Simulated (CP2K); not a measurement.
# Near-edge X-ray absorption of carboxyacetaldehyde by TDDFT, part 3 of 3

Aim: the absorption lines of gas-phase carboxyacetaldehyde (O K edge), atom by atom, and how they depend on functional, basis and the core-level correction.

CP2K 2026.2; core excitations of carboxyacetaldehyde by linear-response TDDFT with core-valence separation.

So far. Step 5 (Another functional, O K edge): Against PBEh(45%) in aug-cc-pVDZ, the leading lines move by -7.50 eV (O1, to 518.94), -7.76 eV (O5, to 519.61) and -8.72 eV (O6, to 521.99); the strength of O1's goes from 0.0472 to 0.0402. The next line of O1 over the strength cut lies 6.84 eV higher, against 6.40.

## (7) Scalar relativity, O K edge

Level of this step: core excitations by linear-response TDDFT with core-valence separation, all-electron GAPW, PBEh(45%) (CP2K).

Changed: relativity from none to ZORA.

The input, run.inp:

```
&GLOBAL
  PROJECT mol
  RUN_TYPE ENERGY
  PRINT_LEVEL LOW
  PREFERRED_DIAG_LIBRARY SCALAPACK
&END GLOBAL
&FORCE_EVAL
  &DFT
    BASIS_SET_FILE_NAME EMSL_BASIS_SETS
    POTENTIAL_FILE_NAME POTENTIAL
    AUTO_BASIS RI_XAS MEDIUM
    CHARGE 0
    &MGRID
      CUTOFF 300
      REL_CUTOFF 50
      NGRIDS 5
    &END MGRID
    &QS
      METHOD GAPW
    &END QS
    &POISSON
      PERIODIC NONE
      PSOLVER WAVELET
    &END POISSON
    &SCF
      SCF_GUESS ATOMIC
      EPS_SCF 1.0E-07
      MAX_SCF 60
    &END SCF
    &RELATIVISTIC
      METHOD ZORA
      ZORA_TYPE MP
      TRANSFORMATION ATOM
    &END RELATIVISTIC
    &XC
      &XC_FUNCTIONAL
        &HYB_GGA_XC_PBEH
          _BETA 0.45
        &END HYB_GGA_XC_PBEH
      &END XC_FUNCTIONAL
      &HF
        FRACTION 0.45
        &MEMORY
          MAX_MEMORY 4800
        &END MEMORY
      &END HF
    &END XC
    &XAS_TDP
      &DONOR_STATES
        DEFINE_EXCITED BY_INDEX
        ATOM_LIST 1 5 6
        STATE_TYPES 1s 1s 1s
        N_SEARCH 6
        LOCALIZE
      &END DONOR_STATES
      TAMM_DANCOFF T
      N_EXCITED 30
      GRID O 150 200
      &KERNEL
        RI_REGION 3
        &XC_FUNCTIONAL
          &HYB_GGA_XC_PBEH
            _BETA 0.45
          &END HYB_GGA_XC_PBEH
        &END XC_FUNCTIONAL
        &EXACT_EXCHANGE
          FRACTION 0.45
        &END EXACT_EXCHANGE
      &END KERNEL
    &END XAS_TDP
    &LOCALIZE
    &END LOCALIZE
  &END DFT
  &SUBSYS
    &CELL
      ABC 14 14 14
      PERIODIC NONE
    &END CELL
    &TOPOLOGY
      &CENTER_COORDINATES
      &END CENTER_COORDINATES
    &END TOPOLOGY
    &COORD
      O    -1.225964    1.199770   -1.207470
      C    -1.430977    0.505116   -0.231661
      C    -0.396914   -0.365093    0.469340
      C     0.949842   -0.369080   -0.212678
      O     1.263690   -1.113143   -1.121694
      O     1.791784    0.578238    0.303705
      H    -2.444150    0.456864    0.238013
      H    -0.326393   -0.025014    1.513505
      H    -0.790067   -1.392517    0.484000
      H     2.609150    0.524858   -0.235059
    &END COORD
    &KIND O
      BASIS_SET aug-cc-pVDZ
      POTENTIAL ALL
    &END KIND
    &KIND C
      BASIS_SET aug-cc-pVDZ
      POTENTIAL ALL
    &END KIND
    &KIND H
      BASIS_SET aug-cc-pVDZ
      POTENTIAL ALL
    &END KIND
  &END SUBSYS
&END FORCE_EVAL
```

Run with:

```sh
$ OMP_NUM_THREADS=2 cp2k.psmp -i run.inp -o run.out
```

Numbers of over 12 decimals in the logs are rounded to 6 here.

The program printed:

```text
 [... SCF ...]
 Total energy:                                              -342.358001
 [...]
  # Start of calculations for donor state of type 1s for atom   5 of kind O
    The following localized MO(s) have been associated with the donor state(s)
    based on the overlap with the components of a minimal STO basis:
                                             Spin   MO index     overlap(sum)
                                                1          3          0.99351
[...]
Mulliken population analysis retricted to the associated MO(s) yields:
                                                  Spin  MO index     charge
                                                     1         2      0.994
    Calculations done:
    First singlet XAS excitation energy (eV):                527.393849
  !===========================================================================!
  !     End of TDDFPT driven X-rays absorption spectroscopy calculations      !
  !===========================================================================!
 ENERGY| Total FORCE_EVAL ( QS ) energy [hartree]           -342.358001
```

Run time: 86 s. Hardware: 2 threads of Arm Neoverse V1, shared host; peak memory 2 GiB; 2.5 min of CPU time.

Against PBEh(45%) in aug-cc-pVDZ, the leading lines move by +0.95 eV (O1, to 527.39), +0.95 eV (O5, to 528.32) and +0.95 eV (O6, to 531.66).

## (8) Another input, O K edge

In this try the input is made faulty on purpose, to show what that does.

The input, run.inp:

```
&GLOBAL
  PROJECT mol
  RUN_TYPE ENERGY
  PRINT_LEVEL LOW
  PREFERRED_DIAG_LIBRARY SCALAPACK
&END GLOBAL
&FORCE_EVAL
  &DFT
    BASIS_SET_FILE_NAME EMSL_BASIS_SETS
    POTENTIAL_FILE_NAME POTENTIAL
    AUTO_BASIS RI_XAS MEDIUM
    CHARGE 0
    &MGRID
      CUTOFF 300
      REL_CUTOFF 50
      NGRIDS 5
    &END MGRID
    &QS
      METHOD GAPW
    &END QS
    &POISSON
      PERIODIC NONE
      PSOLVER WAVELET
    &END POISSON
    &SCF
      SCF_GUESS ATOMIC
      EPS_SCF 1.0E-07
      MAX_SCF 60
    &END SCF
    &XC
      &XC_FUNCTIONAL
        &HYB_GGA_XC_PBEH
          _BETA 0.45
        &END HYB_GGA_XC_PBEH
      &END XC_FUNCTIONAL
      &HF
        FRACTION 0.45
        &MEMORY
          MAX_MEMORY 4800
        &END MEMORY
      &END HF
    &END XC
    &XAS_TDP
      &DONOR_STATES
        DEFINE_EXCITED BY_INDEX
        ATOM_LIST 1 5 6
        STATE_TYPES 1s 1s 1s
        N_SEARCH 6
        LOCALIZE
      &END DONOR_STATES
      TAMM_DANCOFF T
      N_EXCITED 30
      GRID O 150 200
      &KERNEL
        RI_REGION 3
        &XC_FUNCTIONAL
          &HYB_GGA_XC_PBEH
            _BETA 0.45
          &END HYB_GGA_XC_PBEH
        &END XC_FUNCTIONAL
        &EXACT_EXCHANGE
          FRACTION 0.45
        &END EXACT_EXCHANGE
      &END KERNEL
    &END XAS_TDP
    &LOCALIZE
    &END LOCALIZE
  &END DFT
  &SUBSYS
    &CELL
      ABC 8 8 8
      PERIODIC NONE
    &END CELL
    &TOPOLOGY
      &CENTER_COORDINATES
      &END CENTER_COORDINATES
    &END TOPOLOGY
    &COORD
      O    -1.225964    1.199770   -1.207470
      C    -1.430977    0.505116   -0.231661
      C    -0.396914   -0.365093    0.469340
      C     0.949842   -0.369080   -0.212678
      O     1.263690   -1.113143   -1.121694
      O     1.791784    0.578238    0.303705
      H    -2.444150    0.456864    0.238013
      H    -0.326393   -0.025014    1.513505
      H    -0.790067   -1.392517    0.484000
      H     2.609150    0.524858   -0.235059
    &END COORD
    &KIND O
      BASIS_SET aug-cc-pVDZ
      POTENTIAL ALL
    &END KIND
    &KIND C
      BASIS_SET aug-cc-pVDZ
      POTENTIAL ALL
    &END KIND
    &KIND H
      BASIS_SET aug-cc-pVDZ
      POTENTIAL ALL
    &END KIND
  &END SUBSYS
&END FORCE_EVAL
```

The program printed:

```text
 [... SCF ...]
 *** WARNING in pw/ps_wavelet_methods.F:234 :: Density non-zero on the ***
 *** edges of the unit cell: wrong results in WAVELET solver           ***
 *** WARNING in pw/ps_wavelet_methods.F:234 :: Density non-zero on the ***
 *** edges of the unit cell: wrong results in WAVELET solver           ***
 *** WARNING in pw/ps_wavelet_methods.F:234 :: Density non-zero on the ***
 *** edges of the unit cell: wrong results in WAVELET solver           ***
 *** WARNING in pw/ps_wavelet_methods.F:234 :: Density non-zero on the ***
[...]
Mulliken population analysis retricted to the associated MO(s) yields:
                                                  Spin  MO index     charge
                                                     1         2      0.996
    Calculations done:
    First singlet XAS excitation energy (eV):                526.445137
  !===========================================================================!
  !     End of TDDFPT driven X-rays absorption spectroscopy calculations      !
  !===========================================================================!
 ENERGY| Total FORCE_EVAL ( QS ) energy [hartree]           -342.083967
[key lines of the parts left out:]
Total energy:                                              -342.083967
```

Elapsed: 46 s, on 2 threads; peak memory 1.2 GiB.

The input has a fault: the box is far too small for the diffuse states. Against PBEh(45%) in aug-cc-pVDZ, the leading lines move by +0.01 eV (O1, to 526.45), 0.00 eV (O5, to 527.37) and -0.01 eV (O6, to 530.70). The next line of O1 over the strength cut lies 6.30 eV higher, against 6.40.

```tsv
atom	energy (eV)	states	strength, one atom
O1 (bonded to C)	526.45	1	0.0471
	532.75	1	0.0016
	533.83	1	0.0049
	534.78	1	0.0055
O5 (bonded to C)	527.37	1	0.0399
	532.35	1	0.0044
	532.93	1	0.0015
	533.16	1	0.0016
O6 (bonded to C and H)	530.70	1	0.0165
	530.87	1	0.0091
	532.42	1	0.0116
	532.50	1	0.0027
```

## (9) The O K edge level by level

```tsv
level	exact exchange (%)	O1 (eV)	O5 (eV)	O6 (eV)
PBE0	25	518.94	519.61	521.99
PBEh(45%)	45	526.44	527.37	530.71
PBEh(45%) + GW2X	45	531.48	532.34	536.01
```

Leading lines.

## (10) Summary of results

| Quantity | Value |
| --- | --- |
| O 1s ionisation energy, PBEh(45%) + GW2X | O1 538.71, O5 538.22 and O6 540.08 eV |
| O K edge, leading lines, PBEh(45%) + GW2X | O1 531.48 eV, O5 532.34 eV and O6 536.01 eV |

**Reading.** ZORA raises the O K line by 0.95 eV in this basis. At the O K edge the leading line of O1 moves from 518.9 eV (PBE0) to 526.4 eV (PBEh(45%)); with GW2X it lies at 531.5 eV (PBEh(45%)). At PBEh(45%) + GW2X the leading lines run from O1 (bonded to C) to O6 (bonded to C and H) over 4.53 eV. Lines are vertical, at one geometry, with no vibrational structure. GW2X ionisation energies and lines can be off by 1 to 2 eV either way, and a good line position may hide errors that cancel. These values hold no scalar relativity, about 0.4 eV for O 1s. Rydberg lines, and the discretised continuum above threshold, depend on the basis and the box.

[Banner, clock and machine lines of the logs are left out without a mark of their own.]

[Logs are printed without paths, hosts, clocks, repeated set-up lines and the standing remarks that a program may print on its own settings, such as how far it seeks lower states.]

[Hosts, paths, dates, database ids (printed as entryN), source tags and the programs' standing remarks are cut or masked in the printed files.]
